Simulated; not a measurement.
# F-CC-F chair bilayer (AA) in a perpendicular field

Wanted: the out-of-plane response of the F-CC-F chair bilayer (AA). A positive field points along +c.

Program: an electronic-structure code. Level of theory: plane-wave DFT, PBE-D4, built-in PAW, in the first sound run; inputs show where later runs differ. Results are calculated unless marked as measured.

Most raw output is cut from this account.

In doubt: Bader basins on short bonds can need a finer grid (steps 3, 8), which would bear on Bader charges.

## Step 1: Set-up

The cell holds 8 atoms: 4 F and 4 C. Its edges and angles: a = 2.508 Å, b = 2.508 Å, c = 49.033 Å, α = 90.0°, β = 90.0°, γ = 120.0°. Regions: layer 1: F-CC-F chair, 4 atoms (2 F and 2 C); layer 2: F-CC-F chair, 4 atoms (2 F and 2 C). Vacuum lies along c.

## Step 2: Relaxing the slab

The starting cell is a guess, so the in-plane lattice and the atoms are relaxed first, with the slab cut off from its images along the normal.

File input.yaml:

```yaml
crystal:
  lattice:
    - [2.508, 0.0, 0.0]
    - [-1.254, 2.1719917127, 0.0]
    - [0.0, 0.0, 49.0333333347]
  atoms:
    - { symbol: F, position: [0.6666666667, 0.3333333333, 0.407885792] }
    - { symbol: C, position: [0.6666666667, 0.3333333333, 0.4350101972] }
    - { symbol: C, position: [0.3333333333, 0.6666666667, 0.4453433039] }
    - { symbol: F, position: [0.3333333333, 0.6666666667, 0.4724677091] }
    - { symbol: F, position: [0.6666666667, 0.3333333333, 0.5275322909] }
    - { symbol: C, position: [0.6666666667, 0.3333333333, 0.5546566961] }
    - { symbol: C, position: [0.3333333333, 0.6666666667, 0.5649898028] }
    - { symbol: F, position: [0.3333333333, 0.6666666667, 0.592114208] }
  periodic: [true, true, false]
kpoints:
  mp_grid: { grid: [18, 18, 1] }
hamiltonian:
  xc: pbe
  dispersion: d4
scf:
  occupations: { method: fermi_dirac, width: 0.05 }
  convergence: { dr2_threshold: 1.0e-09 }
relax:
  f_tol: 0.004
  max_steps: 90
  cell: {}
output:
  write_potential: true
  write_density: true
  volumetric_format: npy
```

Started as:

```sh
$ dft run input.yaml --threads 4 --pin off --max-ram 6144MiB --backend cpu --events-out ev --progress --plain --runs-dir out
```

It took 23 s on 4 threads of AMD EPYC 9R45, shared host; peak memory 0.91 GiB.

Relaxation path:

```tsv
step	energy less that of the first step (eV)	largest force component (eV/Å)	volume (Å³)
1	0.0000	1.7498	267.10
2	-0.2855	0.8283	278.89
3	-0.3293	0.1551	283.57
4	-0.3284	0.0258	284.73
5	-0.3291	0.0103	284.42
6	-0.3292	0.0032	284.36
7*	-0.3811	0.0091	284.36
8	-0.3802	0.0004	286.07
9	-0.3798	0.0001	286.30
10*	-0.3837	0.0006	286.30
11	-0.3836	0.0000	286.36
12*	-0.3837	0.0001	286.36
```

Relaxation steps marked * repeat the geometry before them on a plane-wave basis chosen anew for their cell, so energy and pressure can jump there.

Forces are held to the 12 operations that the run works with; a distortion that breaks them can't arise in this run.

```tsv
cell as run	before	after	change
a (Å)	2.508	2.597	+3.5 %
b (Å)	2.508	2.597	+3.5 %
```

The atoms that moved most (Å, along periodic axes as changes of fractional coordinates times the final cell, across vacuum about the mean position):

```tsv
atom	dx	dy	dz	length
F8	0.000	0.000	0.062	0.062
F1	0.000	0.000	-0.062	0.062
C6	0.000	0.000	0.035	0.035
C3	0.000	0.000	-0.035	0.035
C2	0.000	0.000	-0.021	0.021
C7	0.000	0.000	0.021	0.021
F5	0.000	0.000	-0.006	0.006
F4	0.000	0.000	0.006	0.006
```

This step gave:

| Item | Value |
| --- | --- |
| gap on the k-mesh | 3.088 eV |

The lattice constant a goes from 2.508 to 2.597 Å.

## Step 3: Atoms held, field 0

A sawtooth potential applies the field, turning back in the middle of the vacuum. With the dipole correction the typed value is the field outside the slab. The induced dipole is small, so the SCF threshold is tight.

The cell differs from the one that the last finished run ended in (c 49.033 → 27.158 Å).

File input.yaml:

```yaml
crystal:
  lattice:
    - [2.5968363437, 0.0, 0.0]
    - [-1.2984181718, 2.2489262431, 0.0]
    - [0.0, 0.0, 27.15775376]
  atoms:
    - { symbol: F, position: [0.6666666667, 0.3333333333, 0.3313970691] }
    - { symbol: C, position: [0.6666666667, 0.3333333333, 0.3818934505] }
    - { symbol: C, position: [0.3333333333, 0.6666666667, 0.400012697] }
    - { symbol: F, position: [0.3333333333, 0.6666666667, 0.4504995005] }
    - { symbol: F, position: [0.6666666667, 0.3333333333, 0.5495004995] }
    - { symbol: C, position: [0.6666666667, 0.3333333333, 0.599987303] }
    - { symbol: C, position: [0.3333333333, 0.6666666667, 0.6181065495] }
    - { symbol: F, position: [0.3333333333, 0.6666666667, 0.6686029309] }
kpoints:
  mp_grid: { grid: [24, 24, 1] }
  band_path:
    path: [[0, 0, 0], [0.5, 0, 0], [0.33333333, 0.33333333, 0], [0, 0, 0]]
    npoints: 16
hamiltonian:
  xc: pbe
  dispersion: d4
scf:
  occupations: { method: fermi_dirac, width: 0.02585 }
  convergence: { dr2_threshold: 1.0e-10 }
efield:
  axis: 3
  dipole_correction: true
  ramp_position: 0.97
  ramp_width: 0.06
  amplitude: 0
output:
  dos: { projected: true, e_range: [-6, 5] }
  bader: true
  write_potential: true
  write_density: true
  volumetric_format: npy
  elf: true
```

It took 17 s on 4 threads; peak memory 0.73 GiB.

This step gave:

- dipole along the normal: 5.13e-7 e·Å
- gap along the path: 3.088 eV
- smallest direct gap along the path: 3.088 eV
- ionisation energy, upper face: 7.691 eV
- electron affinity, upper face: 4.603 eV
- gap, the smaller of path and mesh: 3.088 eV

Running mean over a fixed 2.7 Å (it still follows the layers) of the planar mean; the ramp of the sawtooth is left out. The electron's electrostatic potential energy less the Fermi level by z:

```tsv
z (Å)	electron's electrostatic potential energy less the Fermi level (eV)
3.5	6.13
4.0	6.13
4.5	6.13
5.0	6.13
5.5	6.13
6.0	6.12
6.5	6.11
7.0	5.98
7.5	4.77
8.0	2.58
8.5	0.822
9.0	-2.52
9.5	-7.37
10.0	-10.3
10.5	-10.0
11.0	-10.3
11.5	-9.23
12.0	-4.79
12.5	-0.480
13.0	1.49
13.5	2.04
14.0	1.76
14.5	0.396
15.0	-3.24
15.5	-8.05
16.0	-10.4
16.5	-10.0
17.0	-10.4
17.5	-8.68
18.0	-4.01
18.5	0.0383
19.0	1.98
19.5	4.09
20.0	5.79
20.5	6.10
21.0	6.12
21.5	6.13
22.0	6.13
22.5	6.13
23.0	6.13
23.5	6.13
24.0	6.13
```

The density of states has structure finer than the step of the table below, so its rows give means over 0.25 eV, whole bins alone (the curve runs from -6 to 3.51 eV). Peaks (eV: height): -5.530: 14.1, -5.150: 11.8, -3.020: 4.51.

Density of states against energy, zero at the Fermi level of the run, which the smearing sets inside the gap; means over each step:

```tsv
energy (eV)	density of states (states/eV a cell)
-5.75	2.43
-5.50	9.47
-5.25	7.67
-5.00	7.60
-4.75	4.93
-4.50	1.82
-4.25	1.89
-4.00	1.91
-3.75	2.00
-3.50	2.18
-3.25	2.57
-3.00	3.41
-2.75	2.15
-2.50	1.58
-2.25	1.25
-2.00	1.02
-1.75	0.850
-1.50	0.114
-1.25	0
-1.00	0
-0.75	0
-0.50	0
-0.25	0
0.00	0
0.25	0
0.50	0
0.75	0
1.00	0
1.25	0
1.50	0.0384
1.75	0.165
2.00	0.309
2.25	0.373
2.50	0.449
2.75	0.542
3.00	0.662
3.25	0.827
```

Projected DOS per atom over height of the atomic layer and energy from the Fermi level. Layers: F C C F F C C F from below.

Ten even steps from '_' (0.00 states/eV) to '@' (1.99 states/eV), each cell a mean:
```
________________
________________
________________
________________
________________
________________
________________
________________
________________
________________
________________
________________
________________
________________
................
::....::::....::
..____....____..
..____....____..
::____::::____::
##____####____##
@@____@@@@____@@
--____----____--
```
Columns: height of the atomic layer (Å) from 9 to 18.2 (not evenly spaced); rows upwards: energy from the Fermi level (eV) from -5.96 to 3.49.

The electronic bands at the labelled points (eV, zero at the Fermi level of the run, which the smearing sets inside the gap):

```tsv
point	band 19	band 20	band 21	band 22	band 23	band 24	band 25	band 26
Γ	-1.57	-1.57	-1.57	-1.57	1.52	1.80	5.82	5.84
halfway	-4.06	-4.02	-2.48	-2.46	3.20	3.35	6.20	6.36
M	-5.16	-5.13	-3.01	-2.99	3.88	3.90	7.20	7.20
halfway	-5.31	-5.25	-3.78	-3.74	5.81	5.84	7.52	7.68
K	-5.20	-5.20	-4.61	-4.54	7.36	7.36	7.41	7.41
halfway	-4.08	-4.06	-3.10	-3.07	4.03	4.19	7.24	7.31
Γ	-1.57	-1.57	-1.57	-1.57	1.52	1.80	5.82	5.84
```

Valence density in the ca plane at fractional y = 0.333, with atoms of F and C within 0.2 Å of it. It is the smooth field of the valence electrons, not physical close to the nuclei.

Ten steps, logarithmic in the rise over the least value, from '0' (0 e/Å³) to '9' (12 e/Å³), each cell a mean:
```
00000000000000000025654455321210001466445542
00000000000000000137985555311100002688655542
00000000000000000148986555310000003799755542
00000000000000000036875555311110002588655542
00000000000000000024553454322221001355434542
00000000000000000001221244323431000122123433
00000000000000000001111234333432000011123433
00000000000000000002222344323331000122223432
```
Columns run along c (16.0 Å, from fractional 0.06 to 0.65 of the cell), rows up along a (2.6 Å). Atoms in or near the plane, at fractional coordinates: F at (0.33, 0.67), C at (0.38, 0.67), F at (0.55, 0.67), C at (0.60, 0.67).

Electrostatic potential energy in the ca plane at fractional y = 0.333, with atoms of F and C within 0.2 Å of it. With pseudopotentials it is smooth inside the atoms' cores, unlike the true potential.

Ten even steps from '0' (-50 eV) to '9' (5 eV), each cell a mean:
```
99999999999999999997567546889999999855764578
99999999999999999983115102789999999511420158
99999999999999999982003000689999999400210048
99999999999999999995226203789999999622531168
99999999999999999998778656889999999977875678
99999999999999999999998877788899999999988778
99999999999999999999999877788899999999988778
99999999999999999999998877789999999999987778
```
Columns run along c (16.0 Å, from fractional 0.06 to 0.65 of the cell; values clipped at the 3rd and 97th percentile), rows up along a (2.6 Å). Atoms in or near the plane, at fractional coordinates: F at (0.33, 0.67), C at (0.38, 0.67), F at (0.55, 0.67), C at (0.60, 0.67).

ELF in the ca plane at fractional y = 0.333, with atoms of F and C within 0.2 Å of it. It is the smooth field of the valence electrons, not physical close to the nuclei.

Ten even steps from '0' (0.00) to '9' (0.83), each cell a mean:
```
00000000000000000269984599611321004899548972
00000000000000000279888446510000005998863662
00000000000000000379669414410000006976861352
00000000000000000279987568510110005998755772
00000000000000000158973599612442003798448972
00000000000000000012321378525874000232126862
00000000000000000000000267526885100000015763
00000000000000000024531488524774001354127972
```
Columns run along c (16.0 Å, from fractional 0.06 to 0.65 of the cell), rows up along a (2.6 Å). Atoms in or near the plane, at fractional coordinates: F at (0.33, 0.67), C at (0.38, 0.67), F at (0.55, 0.67), C at (0.60, 0.67).

The gap is 3.09 eV, with the valence edge 7.69 eV and the conduction edge 4.60 eV under the upper vacuum level.

## Step 4: Single point, field 0.05 V/Å

Changes to input.yaml since step 3:

```diff
@@ -30,6 +30,4 @@
   ramp_width: 0.06
-  amplitude: 0
+  amplitude: 0.05
 output:
-  dos: { projected: true, e_range: [-6, 5] }
-  bader: true
   write_potential: true
@@ -37,2 +35 @@
   volumetric_format: npy
-  elf: true
```

Wall time 5 s (4 threads); peak memory 0.68 GiB; 19 s of CPU time.

The dipole is 0.0111 e·Å, and the gap 3.015 eV.

## Step 5: Single point, field -0.05 V/Å

Changes to input.yaml since step 4:

```diff
@@ -30,3 +30,3 @@
   ramp_width: 0.06
-  amplitude: 0.05
+  amplitude: -0.05
 output:
```

The job ended after 5 s (4 threads; peak memory 0.69 GiB; 19 s of CPU time).

The dipole is -0.0111 e·Å, and the gap 3.015 eV.

## Step 6: Atoms held, field 0.1 V/Å

Changes to input.yaml since step 5:

```diff
@@ -30,3 +30,3 @@
   ramp_width: 0.06
-  amplitude: -0.05
+  amplitude: 0.1
 output:
```

Elapsed: 4.9 s, on 4 threads; peak memory 0.69 GiB.

The dipole is 0.0222 e·Å, and the gap 2.918 eV.

## Step 7: Atoms held, field 0.2 V/Å

Changes to input.yaml since step 6:

```diff
@@ -30,3 +30,3 @@
   ramp_width: 0.06
-  amplitude: 0.1
+  amplitude: 0.2
 output:
```

Elapsed: 4.9 s, on 4 threads; peak memory 0.68 GiB.

The dipole is 0.0445 e·Å, and the gap 2.692 eV.

## Step 8: Single point, field 0.3 V/Å

Changes to input.yaml since step 7:

```diff
@@ -30,4 +30,6 @@
   ramp_width: 0.06
-  amplitude: 0.2
+  amplitude: 0.3
 output:
+  dos: { projected: true, e_range: [-6, 5] }
+  bader: true
   write_potential: true
@@ -35 +37,2 @@
   volumetric_format: npy
+  elf: true
```

Wall time 18 s (4 threads); peak memory 0.69 GiB.

The dipole is 0.0667 e·Å, and the gap 2.452 eV.

## Step 9: Response, atoms held

This step: plane-wave DFT, PBE-D4, built-in PAW; response to a field along the normal, atoms held.

The dipoles give the slope, and the difference of two potentials shows where the field is screened.

This step gave:

| Property | Result |
| --- | --- |
| equivalent conductor thickness p/(ε₀AE) | 6.891 Å |
| distance between the outer atoms | 9.158 Å |

Table of dipole of the cell by applied field:

```tsv
applied field (V/Å)	dipole of the cell (e·Å)
-0.050	-0.0111
0.000	5.1e-7
0.050	0.0111
0.100	0.0222
0.200	0.0445
0.300	0.0667
```

Local field over the applied field, running mean. From the potentials at -0.05 and 0.05 V/Å; running mean over 2.5 Å. Local field over applied field against z:

```tsv
z (Å)	local field over applied field
4.5	1.00
5.0	1.000
5.5	1.000
6.0	0.998
6.5	0.991
7.0	0.962
7.5	0.873
8.0	0.735
8.5	0.587
9.0	0.451
9.5	0.296
10.0	0.227
10.5	0.220
11.0	0.223
11.5	0.248
12.0	0.378
12.5	0.516
13.0	0.623
13.5	0.668
14.0	0.647
14.5	0.552
15.0	0.427
15.5	0.278
16.0	0.225
16.5	0.220
17.0	0.224
17.5	0.260
18.0	0.403
18.5	0.544
19.0	0.688
19.5	0.831
20.0	0.942
20.5	0.986
21.0	0.997
21.5	0.999
22.0	1.000
22.5	1.000
23.0	1.000
```

The induced electron density oscillates, so the rows of the table below give means over windows of 1 Å about each position, cut where the curve ends. Its maxima inside the range that stand out by 2 % of the span (Å: e/Å³ per V/Å): 8.5: 0.00456, 9.2: 0.00129, 10.3: 0.00445, 11.5: 0.00111, 12.2: -2.7e-4, 14.4: 0.00455, 15.1: 0.00137, 16.3: 0.00448, 17.4: 0.00115, 18.1: -1.7e-4. Its minima: 9.1: 1.7e-4, 9.8: -0.00115, 10.9: -0.00448, 12.0: -0.00137, 12.7: -0.00455, 15.0: 2.7e-4, 15.7: -0.00111, 16.8: -0.00445, 18.0: -0.00129, 18.7: -0.00456.

Electrons, planar mean, per unit field. Table of induced electron density by z; means over each step:

z (Å), induced electron density (e/Å³ per V/Å) and a bar from the least value:
```
        5    0.00000 #################
        6    0.00001 #################
        7    0.00016 ##################
        8    0.00230 ##############################
        9    0.00172 ###########################
       10    0.00109 #######################
       11   -0.00129 #########
       12   -0.00057 #############
       13   -0.00287 
       14    0.00226 ##############################
       15    0.00134 ########################
       16    0.00127 ########################
       17   -0.00134 #########
       18   -0.00092 ###########
       19   -0.00287 
       20   -0.00027 ###############
       21   -0.00001 #################
       22    0.00000 #################
```

The smaller of the gaps on the path and on the k-mesh, counted as 0 under 0.03 eV; in a wide-gap layer a fall can come from a state in the tilted vacuum. Table of gap by applied field:

```tsv
applied field (V/Å)	gap (eV)
-0.050	3.02
0.000	3.09
0.050	3.02
0.100	2.92
0.200	2.69
0.300	2.45
```

By hand: between -0.05 and 0.05 V/Å the dipole changes by 0.02224 e·Å, a slope of 0.2224 e·Å²/V. A perfect conductor of thickness t has p = ε₀AEt, so t = 180.95 × 0.2224 / 5.840 = 6.89 Å (e/ε₀ = 180.95 V·Å, A in Å²).

The induced dipole is that of a conductor 6.89 Å thick.

## Step 10: Field on, atoms free, field 0.1 V/Å

This step: plane-wave DFT, PBE-D4, built-in PAW.

Now the atoms may follow the field. A weak field makes forces of meV/Å to tens of meV/Å, so the force tolerance is set well below the usual one.

Changes to input.yaml since step 8:

```diff
@@ -15,6 +15,3 @@
 kpoints:
-  mp_grid: { grid: [24, 24, 1] }
-  band_path:
-    path: [[0, 0, 0], [0.5, 0, 0], [0.33333333, 0.33333333, 0], [0, 0, 0]]
-    npoints: 16
+  mp_grid: { grid: [18, 18, 1] }
 hamiltonian:
@@ -30,6 +27,7 @@
   ramp_width: 0.06
-  amplitude: 0.3
+  amplitude: 0.1
+relax:
+  f_tol: 0.001
+  max_steps: 60
 output:
-  dos: { projected: true, e_range: [-6, 5] }
-  bader: true
   write_potential: true
@@ -37,2 +35 @@
   volumetric_format: npy
-  elf: true
```

It took 4.6 s on 4 threads; peak memory 0.58 GiB; 17 s of CPU time.

Hardly anything moved in the relaxation; the energy changed by under 0.2 meV an atom.

This step gave:

| Property | Result |
| --- | --- |
| gap on the k-mesh | 2.932 eV |
| dipole along the normal | 0.02333 e·Å |

The relaxation took 3 steps and lowered the energy by 5.4e-5 eV; the largest force on the free atoms ends at 7.8e-5 eV/Å.

The dipole is 0.0233 e·Å, and the gap on the mesh 2.932 eV.

## Step 11: Relaxing in the field, field -0.1 V/Å

The opposite sign, again from the field-free geometry; the difference of the two cancels what relaxes without a field.

Changes to input.yaml since step 10:

```diff
@@ -27,3 +27,3 @@
   ramp_width: 0.06
-  amplitude: 0.1
+  amplitude: -0.1
 relax:
```

Run time: 4.8 s. Hardware: 4 threads; peak memory 0.58 GiB; 18 s of CPU time.

No atom moved by 0.005 Å in the relaxation.

This step gave:

```yaml
dipole_along_the_normal: -0.02333 e·Å
```

The relaxation took 3 steps and lowered the energy by 5.4e-5 eV; the largest force on the free atoms ends at 7.8e-5 eV/Å.

The dipole is -0.0233 e·Å, and the gap on the mesh 2.932 eV.

## Step 12: Response, atoms relaxed

This step: plane-wave DFT, PBE-D4, built-in PAW; response to a field along the normal, atoms relaxed.

The same analysis on the two relaxed runs holds the ionic part too; their mesh is coarser, so small differences from the held value can come from that.

Numbers from this step:

| Item | Value |
| --- | --- |
| equivalent conductor thickness p/(ε₀AE) | 7.228 Å |

Dipole of the cell against applied field:

```tsv
applied field (V/Å)	dipole of the cell (e·Å)
-0.1000	-0.0233
0.1000	0.0233
```

Local field over the applied field, running mean. From the potentials at -0.1 and 0.1 V/Å; running mean over 2.5 Å. Local field over applied field against z:

```tsv
z (Å)	local field over applied field
5	1.000
6	0.998
7	0.949
8	0.758
9	0.467
10	0.149
11	0.125
12	0.368
13	0.641
14	0.646
15	0.437
16	0.140
17	0.133
18	0.403
19	0.723
20	0.915
21	0.997
22	1.000
23	1.000
```

Electrons, planar mean, per unit field. Induced electron density against z:

```tsv
z (Å)	induced electron density (e/Å³ per V/Å)
5	1.5e-7
6	3.7e-6
7	1.2e-4
8	0.00286
9	-2.6e-4
10	-0.00464
11	0.00194
12	0.0109
13	-0.00560
14	0.00327
15	-0.00611
16	-0.00389
17	0.00290
18	0.00929
19	-0.00463
20	-2.0e-4
21	-7.0e-6
22	-3.7e-7
```

The induced dipole is that of a conductor 7.23 Å thick.

## Step 13: Same geometry, cutoff 420 eV, functional LDA

This step: plane-wave DFT, LDA, built-in PAW.

The geometry is kept and the functional is LDA; other changes against the main runs: SCF threshold 1.0e-10 → 1.0e-09 eV, k-mesh 24×24×1 → 12×12×1 and no dispersion term, which doesn't act on the electrons.

Changes to input.yaml since step 11:

```diff
@@ -15,9 +15,8 @@
 kpoints:
-  mp_grid: { grid: [18, 18, 1] }
+  mp_grid: { grid: [12, 12, 1] }
 hamiltonian:
-  xc: pbe
-  dispersion: d4
+  xc: lda
 scf:
   occupations: { method: fermi_dirac, width: 0.02585 }
-  convergence: { dr2_threshold: 1.0e-10 }
+  convergence: { dr2_threshold: 1.0e-09 }
 efield:
@@ -27,6 +26,3 @@
   ramp_width: 0.06
-  amplitude: -0.1
-relax:
-  f_tol: 0.001
-  max_steps: 60
+  amplitude: 0.1
 output:
```

Wall time 1.4 s (4 threads); peak memory 0.52 GiB; 4.9 s of CPU time.

This step gave:

| Quantity | Value |
| --- | --- |
| dipole along the normal | 0.02230 e·Å |

The dipole is 0.0223 e·Å.

## Step 14: Same geometry, cutoff 420 eV, functional LDA (run 2)

The same run in the opposite field.

Changes to input.yaml since step 13:

```diff
@@ -26,3 +26,3 @@
   ramp_width: 0.06
-  amplitude: 0.1
+  amplitude: -0.1
 output:
```

It took 1.4 s on 4 threads; peak memory 0.5 GiB.

The dipole is -0.0223 e·Å.

[end of part 1 of 2]

[Logs are printed without paths, hosts, clocks, repeated set-up lines and the standing remarks that a program may print on its own settings, such as how far it seeks lower states.]

[Hosts, paths, dates, database ids (printed as entryN), source tags and the programs' standing remarks are cut or masked in the printed files.]

[Maps of the electrostatic potential energy from the program leave out the sawtooth potential of an applied field or a dipole correction, so their vacuum need not be flat; planar profiles and work functions include it.]
